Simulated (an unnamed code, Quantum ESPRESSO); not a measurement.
# honeycomb SiC, 1 layer: biaxial strain by an ASE script, part 2 of 2

How do the band edges of honeycomb SiC, 1 layer move against the vacuum when the sheet is stretched?

Quantum ESPRESSO 7.5; plane-wave DFT, PBE, GBRV ultrasoft pseudopotentials; geometry by the unnamed code with PAW datasets.

So far: The starting structure; Relaxation with the unnamed code.

## (3) Running the series

Under ESM bc1 levels count from the vacuum, or from the mean of the two vacuum levels where the sheet has a dipole, so band edges at unlike strains can be compared.

Level of this step: plane-wave DFT, PBE, GBRV ultrasoft pseudopotentials (Quantum ESPRESSO 7.5).

Contents of run.py:

```python
import json
import numpy as np
from ase import Atoms
from ase.calculators.espresso import Espresso, EspressoProfile

profile = EspressoProfile(command='mpirun -n 2 pw.x -nk 2', pseudo_dir='../pseudo')
pseudopotentials = {'C': 'c_pbe_v1.2.uspp.F.UPF', 'Si': 'si_pbe_v1.uspp.F.UPF'}
system = {'ecutwfc': 40, 'ecutrho': 200, 'occupations': 'smearing', 'smearing': 'fd', 'degauss': 0.002}


def calculator(name, kpts, **extra):
    data = dict(control=dict(tprnfor=True, verbosity='high', disk_io='none'),
                system=system | extra,
                electrons=dict(conv_thr=1e-09, mixing_beta=0.4, mixing_mode='plain',
                               electron_maxstep=100))
    return Espresso(profile=profile, directory=name, pseudopotentials=pseudopotentials, kpts=kpts, input_data=data)


def centre(atoms):
    z = atoms.positions[:, 2]
    atoms.positions[:, 2] -= (z.max() + z.min()) / 2  # ESM wants the slab about z = 0
    return atoms

sheet = Atoms(
    ['C', 'Si'],
    scaled_positions=[
        [0.6666666667, 0.3333333333, 0.4999995353],
        [0.3333333333, 0.6666666667, 0.5000004647]],
    cell=[
        [3.096626717067, 0.000000000000, 0.000000000000],
        [-1.548313358534, 2.681757403018, 0.000000000000],
        [0.000000000000, 0.000000000000, 15.000000000000]],
    pbc=True)

rows = []
for strain in [-0.03, -0.015, 0.0, 0.015, 0.03]:
    atoms = sheet.copy()
    atoms.set_cell(sheet.cell.array * [[1 + strain], [1 + strain], [1]], scale_atoms=True)
    atoms = centre(atoms)
    atoms.calc = calculator(f's{strain:+.3f}', (12, 12, 1), assume_isolated='esm', esm_bc='bc1', nbnd=8)
    energy = atoms.get_potential_energy()
    levels = np.array([atoms.calc.get_eigenvalues(kpt=i) for i in range(len(atoms.calc.get_ibz_k_points()))])
    top, bottom = levels[:, 3].max(), levels[:, 4].min()
    direct = (levels[:, 4] - levels[:, 3]).min()
    rows.append([strain, energy, top, bottom, direct])
    print(f'strain {strain:+.3f}: E = {energy:.5f} eV, valence top {top:.3f}, conduction bottom {bottom:.3f}, '
          f'gap {bottom - top:.3f}, least direct gap {direct:.3f} eV')

x, energy, top, bottom, direct = np.array(rows).T
area = np.linalg.norm(np.cross(*sheet.cell[:2]))
stiffness = np.polyfit(x, energy, 2)[0] / area * 16.0218  # C11 + C12, heights clamped
print(f'valence and conduction edges move by {np.polyfit(x, top, 1)[0]:.2f} and {np.polyfit(x, bottom, 1)[0]:.2f} eV per unit biaxial strain')
print(f'C11 + C12 with clamped heights: {stiffness:.1f} N/m')
json.dump(dict(rows=rows, stiffness=stiffness), open('result.json', 'w'))
```

The run is started by

```
> OMP_NUM_THREADS=1 python run.py
```

The log of the run:

```text
strain -0.030: E = -286.19152 eV, valence top -4.994, conduction bottom -2.259, gap 2.735, least direct gap 2.873 eV
strain -0.015: E = -286.28090 eV, valence top -5.013, conduction bottom -2.374, gap 2.639, least direct gap 2.713 eV
strain +0.000: E = -286.30862 eV, valence top -5.032, conduction bottom -2.485, gap 2.548, least direct gap 2.563 eV
strain +0.015: E = -286.28192 eV, valence top -5.050, conduction bottom -2.629, gap 2.421, least direct gap 2.421 eV
strain +0.030: E = -286.20742 eV, valence top -5.066, conduction bottom -2.779, gap 2.287, least direct gap 2.287 eV
valence and conduction edges move by -1.21 and -8.64 eV per unit biaxial strain
C11 + C12 with clamped heights: 234.1 N/m
```

The input that ASE wrote for the first run, and its log:

```
&CONTROL
   verbosity        = 'high'
   tprnfor          = .true.
   disk_io          = 'none'
   pseudo_dir       = '../pseudo'
/
&SYSTEM
   nbnd             = 8
   ecutwfc          = 40
   ecutrho          = 200
   occupations      = 'smearing'
   degauss          = 0.002
   smearing         = 'fd'
   assume_isolated  = 'esm'
   esm_bc           = 'bc1'
   ntyp             = 2
   nat              = 2
   ibrav            = 0
/
&ELECTRONS
   electron_maxstep = 100
   conv_thr         = 1e-09
   mixing_mode      = 'plain'
   mixing_beta      = 0.4
/
&IONS
/
&CELL
/
&FCP
/
&RISM
/
ATOMIC_SPECIES
C 12.011 c_pbe_v1.2.uspp.F.UPF
Si 28.085 si_pbe_v1.uspp.F.UPF

K_POINTS automatic
12 12 1  0 0 0

CELL_PARAMETERS angstrom
3.00372791555499 0.00000000000000 0.00000000000000
-1.50186395777798 2.60130468092746 0.00000000000000
0.00000000000000 0.00000000000000 15.00000000000000

ATOMIC_POSITIONS angstrom
C 1.5018639579 0.8671015602 -0.0000069705  
Si -0.0000000002 1.7342031207 0.0000069705
```

```text
Program PWSCF v.7.5 starts
[citation notice left out]

     Parallel version (MPI & OpenMP), running on       2 processor cores
     Number of MPI processes:                 2
     Threads/MPI process:                     1

     MPI processes distributed on     1 nodes
[... 1 line left out ...]

Warning: card &CELL ignored
Warning: card &FCP ignored
Warning: card &RISM ignored

     Current dimensions of program PWSCF are:
     Max number of different atomic species (ntypx) = 10
     Max number of k-points (npk) =  40000
     Max angular momentum in pseudopotentials (lmaxx) =  4
     Message from routine setup:
     using ibrav=0 with symmetry is DISCOURAGED, use correct ibrav instead

     K-points division:     npool     =       2
     Subspace diagonalization in iterative solution of the eigenvalue problem:
     a serial algorithm will be used

     G-vector sticks info
     --------------------
     sticks:   dense  smooth     PW     G-vecs:    dense   smooth      PW
     Sum         439     361    109                37801    27199    4683

     Using Slab Decomposition

     bravais-lattice index     =            0
     lattice parameter (alat)  =       5.6762  a.u.
     unit-cell volume          =     790.9330 (a.u.)^3
     number of atoms/cell      =            2
     number of atomic types    =            2
     number of electrons       =         8.00
     number of Kohn-Sham states=            8
     kinetic-energy cutoff     =      40.0000  Ry
     charge density cutoff     =     200.0000  Ry
     scf convergence threshold =      1.0E-09
     mixing beta               =       0.4000
     number of iterations used =            8  plain     mixing
     Exchange-correlation= SLA  PW   PBE  PBE
                           (   1   4   3   4   0   0   0)

     Effective Screening Medium Method
     =================================
     Boundary Conditions: Vacuum-Slab-Vacuum
     total charge in unit cell        =   0.0000
     grid points for fit at edges     =        4

[... 10 lines left out ...]
     PseudoPot. # 1 for C  read from file:
     ../pseudo/c_pbe_v1.2.uspp.F.UPF
     Pseudo is Ultrasoft + core correction, Zval =  4.0
     Generated by new atomic code, or converted to UPF format
     Using radial grid of  721 points,  4 beta functions with:
                l(1) =   0
                l(2) =   0
                l(3) =   1
                l(4) =   1
     Q(r) pseudized with  8 coefficients,  rinner =    1.100   1.100   1.100

     PseudoPot. # 2 for Si read from file:
     ../pseudo/si_pbe_v1.uspp.F.UPF
     Pseudo is Ultrasoft + core correction, Zval =  4.0
     Generated by new atomic code, or converted to UPF format
     Using radial grid of  899 points,  6 beta functions with:
                l(1) =   0
                l(2) =   0
                l(3) =   1
                l(4) =   1
                l(5) =   2
                l(6) =   2
[... 541 lines left out ...]
[... 1 line left out ...]
------------------
[... 1 line left out ...]

     negative rho (up, down):  4.280E-04 0.000E+00

[... 1 line left out ...]

     total energy              =     -21.03469039 Ry
     estimated scf accuracy    <          2.8E-09 Ry

     iteration # 24     ecut=    40.00 Ry     beta= 0.40
[... 1 line left out ...]

[... 1 line left out ...]
------------------
[... 1 line left out ...]

     negative rho (up, down):  4.280E-04 0.000E+00

[... 1 line left out ...]

     End of self-consistent calculation

          k = 0.0000 0.0000 0.0000 (  3369 PWs)   bands (ev):

   -19.0255  -9.0074  -6.1853  -6.1853  -1.8420  -0.2904  -0.1566   1.8030

     occupation numbers
     1.0000   1.0000   1.0000   1.0000   0.0000   0.0000   0.0000   0.0000

[... 72 lines left out ...]

     the Fermi energy is    -4.0928 ev

!    total energy              =     -21.03469039 Ry
     estimated scf accuracy    <          7.8E-11 Ry
     smearing contrib. (-TS)   =      -0.00000000 Ry
     internal energy E=F+TS    =     -21.03469039 Ry

     The total energy is F=E-TS. E is the sum of the following terms:
     one-electron contribution =      37.15497606 Ry
     hartree contribution      =     -17.66307592 Ry
     xc contribution           =      -8.07886045 Ry
     ewald contribution        =     -32.44773009 Ry

     convergence has been achieved in  24 iterations

     negative rho (up, down):  4.280E-04 0.000E+00

     Forces acting on atoms (cartesian axes, Ry/au):

     atom    1 type  1   force =     0.00000000    0.00000000    0.00000000
     atom    2 type  2   force =     0.00000000    0.00000000    0.00000000
     The non-local contrib.  to forces
     atom    1 type  1   force =     0.00000000   -0.00000000    0.00000000
     atom    2 type  2   force =     0.00000000    0.00000000    0.00000000
     The ionic contribution  to forces
     atom    1 type  1   force =    -0.00000000    0.00000000   -0.00010672
     atom    2 type  2   force =     0.00000000   -0.00000000    0.00010672
     The local contribution  to forces
     atom    1 type  1   force =    -0.00000000    0.00000000    0.00018612
     atom    2 type  2   force =    -0.00000000    0.00000000   -0.00010300
     The core correction contribution to forces
     atom    1 type  1   force =     0.00000000   -0.00000000   -0.00000007
     atom    2 type  2   force =    -0.00000000    0.00000000    0.00000121
     The Hubbard contrib.    to forces
     atom    1 type  1   force =     0.00000000    0.00000000    0.00000000
     atom    2 type  2   force =     0.00000000    0.00000000    0.00000000
     The SCF correction term to forces
     atom    1 type  1   force =    -0.00000000    0.00000000   -0.00000000
     atom    2 type  2   force =    -0.00000000    0.00000000    0.00000000

     Total force =     0.000000     Total SCF correction =     0.000000
     Message from routine punch:
     Nothing written, as per user request (disk_io='none')

[... 1 line left out ...]

[... 1 line left out ...]

[... 1 line left out ...]

[... 3 lines left out ...]

[... 1 line left out ...]

[... 2 lines left out ...]

[... 1 line left out ...]

[... 1 line left out ...]

=------------------------------------------------------------------------------=
   JOB DONE.
=------------------------------------------------------------------------------=
```

Read from the output:

* biaxial stiffness: 234.1 N/m

Band edge from the vacuum level against biaxial strain:

| biaxial strain (%) | valence top (eV) | conduction bottom (eV) |
| --- | --- | --- |
| -3.00 | -4.99 | -2.26 |
| -1.50 | -5.01 | -2.37 |
| 0.00 | -5.03 | -2.48 |
| 1.50 | -5.05 | -2.63 |
| 3.00 | -5.07 | -2.78 |

The gap by biaxial strain:

| biaxial strain (%) | on the mesh (eV) | least direct (eV) |
| --- | --- | --- |
| -3.00 | 2.73 | 2.87 |
| -1.50 | 2.64 | 2.71 |
| 0.00 | 2.55 | 2.56 |
| 1.50 | 2.42 | 2.42 |
| 3.00 | 2.29 | 2.29 |

Table of energy over the lowest by biaxial strain:

| biaxial strain (%) | energy over the lowest (meV) |
| --- | --- |
| -3.00 | 117 |
| -1.50 | 27.7 |
| 0.00 | 0 |
| 1.50 | 26.7 |
| 3.00 | 101 |

## (4) Running the series: PBEsol, GBRV ultrasoft

Level of this step: plane-wave DFT, PBEsol, GBRV ultrasoft pseudopotentials (Quantum ESPRESSO 7.5).

run.py, as its differences from the input of step 3:

```diff
@@ -6,3 +6,3 @@
 profile = EspressoProfile(command='mpirun -n 2 pw.x -nk 2', pseudo_dir='../pseudo')
-pseudopotentials = {'C': 'c_pbe_v1.2.uspp.F.UPF', 'Si': 'si_pbe_v1.uspp.F.UPF'}
+pseudopotentials = {'C': 'c_pbesol_v1.2.uspp.F.UPF', 'Si': 'si_pbesol_v1.uspp.F.UPF'}
 system = {'ecutwfc': 40, 'ecutrho': 200, 'occupations': 'smearing', 'smearing': 'fd', 'degauss': 0.002}
```

The run is started by

```
> OMP_NUM_THREADS=1 python run.py
```

The log of the run:

```text
strain -0.030: E = -285.41192 eV, valence top -5.079, conduction bottom -2.391, gap 2.688, least direct gap 2.839 eV
strain -0.015: E = -285.48916 eV, valence top -5.098, conduction bottom -2.502, gap 2.596, least direct gap 2.682 eV
strain +0.000: E = -285.50487 eV, valence top -5.115, conduction bottom -2.608, gap 2.507, least direct gap 2.535 eV
strain +0.015: E = -285.46633 eV, valence top -5.132, conduction bottom -2.736, gap 2.395, least direct gap 2.395 eV
strain +0.030: E = -285.38011 eV, valence top -5.147, conduction bottom -2.883, gap 2.264, least direct gap 2.264 eV
valence and conduction edges move by -1.13 and -8.12 eV per unit biaxial strain
C11 + C12 with clamped heights: 233.5 N/m
```

Numbers from this step:

* biaxial stiffness: 233.5 N/m

The band edge from the vacuum level by biaxial strain:

| biaxial strain (%) | valence top (eV) | conduction bottom (eV) |
| --- | --- | --- |
| -3.00 | -5.08 | -2.39 |
| -1.50 | -5.10 | -2.50 |
| 0.00 | -5.12 | -2.61 |
| 1.50 | -5.13 | -2.74 |
| 3.00 | -5.15 | -2.88 |

Gap against biaxial strain:

| biaxial strain (%) | on the mesh (eV) | least direct (eV) |
| --- | --- | --- |
| -3.00 | 2.69 | 2.84 |
| -1.50 | 2.60 | 2.68 |
| 0.00 | 2.51 | 2.53 |
| 1.50 | 2.40 | 2.40 |
| 3.00 | 2.26 | 2.26 |

Table of energy over the lowest by biaxial strain:

| biaxial strain (%) | energy over the lowest (meV) |
| --- | --- |
| -3.00 | 93.0 |
| -1.50 | 15.7 |
| 0.00 | 0 |
| 1.50 | 38.5 |
| 3.00 | 125 |

## (5) By hand

Under equal strain ε in the plane, E = A (C11 + C12) ε². From the points at ±1.5 %: d²E/dε² = (27.71 + 26.70 − 2 × 0.00) meV / 0.015² = 242 eV, and 242/(2 × 8.304 Å²) × 16.02 = 233 N/m.

## (6) Summary of results

```yaml
c11_c12_heights_clamped_pbe_gbrv_ultrasoft: 234 N/m
gap_on_the_mesh_at_zero_strain_pbe_gbrv_ultrasoft: 2.55 eV
valence_top_below_the_vacuum_at_zero_strain_pbe_gbrv_ultrasoft: 5.03 eV
shift_of_the_valence_top_per_unit_biaxial_strain_pbe_gbrv_ultrasoft: -1.2 eV
shift_of_the_conduction_bottom_per_unit_biaxial_strain_pbe_gbrv_ultrasoft: -8.6 eV
c11_c12_heights_clamped_pbesol_gbrv_ultrasoft: 233 N/m
gap_on_the_mesh_at_zero_strain_pbesol_gbrv_ultrasoft: 2.51 eV
valence_top_below_the_vacuum_at_zero_strain_pbesol_gbrv_ultrasoft: 5.12 eV
shift_of_the_valence_top_per_unit_biaxial_strain_pbesol_gbrv_ultrasoft: -1.1 eV
shift_of_the_conduction_bottom_per_unit_biaxial_strain_pbesol_gbrv_ultrasoft: -8.1 eV
```

The sheet's biaxial stiffness comes to 234 N/m and its gap at zero strain to 2.55 eV (PBE, GBRV ultrasoft). From −3 % to +3 % the gap on the mesh goes from 2.73 to 2.29 eV; it is direct at some strains and indirect at others. Semilocal gaps are too small.

[Logs are printed without paths, hosts, clocks, repeated set-up lines and the standing remarks that a program may print on its own settings, such as how far it seeks lower states.]

[Hosts, paths, dates, database ids (printed as entryN), source tags and the programs' standing remarks are cut or masked in the printed files.]

[Maps of the electrostatic potential energy from the unnamed code leave out the sawtooth potential of an applied field or a dipole correction, so their vacuum need not be flat; planar profiles and work functions include it.]
